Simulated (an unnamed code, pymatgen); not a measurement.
# An unknown phase: cell and symmetry from its lines

A single-phase powder gives the lines below with neutrons of λ = 1.5402 Å. Its formula is ReWSe2S2.

The pattern is calculated, not measured: kinematic powder neutron diffraction, constant wavelength, bound coherent scattering lengths of natural elements, Lorentz factor 1/(sin² θ cos θ), nuclear scattering alone (pymatgen; no thermal factor). In this Laue class inequivalent planes fall at the same angle; a line is named by one strong member, which may differ between radiations. Listed are lines of intensity 0.1 or more between 5° and 45°.

2θ in degrees (relative intensity): 7.583 (100), 11.385 (74), 15.199 (4.5), 19.031 (1.4), 22.884 (2.1), 26.764 (2.1), 30.675 (0.3), 32.366 (32), 32.600 (25), 33.291 (8.5), 34.415 (15), 34.623 (0.2), 35.937 (28), 37.816 (83), 38.614 (3.0), 40.010 (36), 42.480 (45), 42.654 (3.2)

Q: What are the crystal system, the lattice parameters and the possible space groups?

A cell with hexagonal axes accounts for every line: 1/d² = 4(h² + hk + k²)/(3a²) + l²/c². Least squares over the listed lines gives 4/(3a²) = 0.130982 and 1/c² = 0.001843 Å⁻².

```
2θ (°)  1/d² obs     hkl  1/d² calc
 7.583   0.00737     002    0.00737
11.385   0.01659     003    0.01659
15.199   0.02949     004    0.02949
19.031   0.04608     005    0.04608
22.884   0.06636     006    0.06636
26.764   0.09032     007    0.09032
30.675   0.11797     008    0.11797
32.366   0.13098     100    0.13098
32.600   0.13283     101    0.13282
33.291   0.13836     102    0.13835
34.415   0.14757     103    0.14757
34.623   0.14930     009    0.14930
35.937   0.16047     014    0.16047
37.816   0.17706     105    0.17706
38.614   0.18433  0 0 10    0.18433
40.010   0.19734     106    0.19734
42.480   0.22130     107    0.22130
42.654   0.22303  0 0 11    0.22303
```

Cell: a = 3.1905 Å, c = 23.2920 Å; volume 205.3 Å³.

In the true structure no condition holds for general hkl: the lattice is primitive. The space group sets no further condition on zones or rows. Absences alone leave P3, P-3, P312, P321, P3m1, P31m, P-31m, P-3m1, P6, P-6, P6/m, P622, P6mm, P-6m2, P-62m and P6/mmm; intensities must choose among them.

In the model, 1 formula unit of ReWSe2S2 fills the cell, 34.2 Å³ a site, density 4.79 g/cm³.

The structure behind the pattern is ReWSe2S2 in P3m1 (no. 156):

| site | atom | x | y | z |
| --- | --- | --- | --- | --- |
| 1b | Re | 1/3 | 2/3 | 0.4570 |
| 1a | W | 0 | 0 | 0.1451 |
| 1a | Se | 0 | 0 | 0.3814 |
| 1a | Se | 0 | 0 | 0.5326 |
| 1b | S | 1/3 | 2/3 | 0.2126 |
| 1b | S | 1/3 | 2/3 | 0.0777 |

A made-up structure: cell and coordinates come from a PBE relaxation of a made-up starting structure.

What the underlying runs cost (ReWSe2S2), all on 4 threads of Arm Neoverse V2, shared host:

| program | run | level | atoms | k-mesh | cutoff | wall time |
| --- | --- | --- | --- | --- | --- | --- |
| pymatgen | neutron powder pattern | – | – | – | – | 1.4 s |
| unnamed code | cell relaxation | PBE | 6 | 9×9×2 | 420 eV | 40 s |

[Logs are printed without paths, hosts, clocks, repeated set-up lines and the standing remarks that a program may print on its own settings, such as how far it seeks lower states.]

[A formula made up here can match a known compound.]
